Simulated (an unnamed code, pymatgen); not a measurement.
**An unknown phase: cell and symmetry from its lines**

Radiation: Co Kα1 X-rays, λ = 1.78896 Å. One phase. It contains Sr, Cr and S.

Calculated pattern (pymatgen): kinematic powder X-ray diffraction, neutral independent atoms without anomalous dispersion, Lorentz-polarisation factor of an unpolarised beam without monochromator, isotropic B of 0.75 Å² (Sr), 0.85 Å² (Cr) and 1.13 Å² (S). Listed are the 25 strongest lines between 5° and 80°.

```csv
2θ (°),I
13.646,21.7
27.491,7.6
31.053,95.1
32.816,100.0
35.690,21.9
41.761,43.3
41.947,21.8
43.323,71.2
47.092,84.3
49.262,2.2
54.102,25.2
54.943,5.9
55.396,4.9
56.748,6.8
57.485,33.3
64.738,40.9
64.875,10.3
67.124,2.1
68.798,24.2
75.214,5.0
75.598,2.1
76.753,10.2
77.388,6.7
78.342,14.2
79.989,3.3
```

Q: What are the crystal system, the lattice parameters and the possible space groups?

The lines index on tetragonal axes, where 1/d² = (h² + k²)/a² + l²/c². Least squares over the listed lines gives 1/a² = 0.049865 and 1/c² = 0.004410 Å⁻².

| 2θ (°) | 1/d² obs | hkl | 1/d² calc |
| --- | --- | --- | --- |
| 13.646 | 0.01764 | 002 | 0.01764 |
| 27.491 | 0.07056 | 004 | 0.07057 |
| 31.053 | 0.08956 | 103 | 0.08956 |
| 32.816 | 0.09973 | 110 | 0.09973 |
| 35.690 | 0.11737 | 112 | 0.11737 |
| 41.761 | 0.15878 | 006 | 0.15877 |
| 41.947 | 0.16013 | 105 | 0.16013 |
| 43.323 | 0.17029 | 114 | 0.17030 |
| 47.092 | 0.19946 | 200 | 0.19946 |
| 49.262 | 0.21710 | 202 | 0.21710 |
| 54.102 | 0.25850 | 116 | 0.25850 |
| 54.943 | 0.26597 | 107 | 0.26597 |
| 55.396 | 0.27003 | 204 | 0.27003 |
| 56.748 | 0.28227 | 008 | 0.28227 |
| 57.485 | 0.28902 | 213 | 0.28902 |
| 64.738 | 0.35823 | 206 | 0.35823 |
| 64.875 | 0.35959 | 215 | 0.35958 |
| 67.124 | 0.38199 | 118 | 0.38200 |

(The table shows the first 18 lines; the rest index alike.) Cell: a = 4.4782 Å, c = 15.0578 Å; volume 302.0 Å³.

All indices obey h+k+l=2n, so the lattice is body-centred (I). The space group sets no further condition on zones or rows. Absences alone leave I4, I-4, I4/m, I422, I4mm, I-4m2, I-42m and I4/mmm; intensities must choose among them.

The lines alone don't give the cell's content. In the model, 2 formula units of Sr2CrS4 fill the cell, 21.6 Å³ a site, density 3.91 g/cm³.

The pattern was computed from this structure, Sr2CrS4, I4/mmm (no. 139):

```
site  atom    x  y       z
  4e    Sr    0  0  0.3553
  2a    Cr    0  0       0
  4e     S    0  0  0.1625
  4c     S  1/2  0       0
```

A made-up structure: cell and coordinates come from a PBEsol relaxation of a made-up starting structure.

What the underlying runs cost (Sr2CrS4), all on 4 threads of Arm Neoverse V1, shared host:

| program | run | level | atoms | k-mesh | cutoff | wall time |
| --- | --- | --- | --- | --- | --- | --- |
| pymatgen | X-ray powder pattern | – | – | – | – | 1.6 s |
| unnamed code | cell relaxation | PBEsol, spin-polarised | 7 | 8×8×8 | 420 eV | 1.7 min |

[Logs are printed without paths, hosts, clocks, repeated set-up lines and the standing remarks that a program may print on its own settings, such as how far it seeks lower states.]

[A formula made up here can match a known compound.]
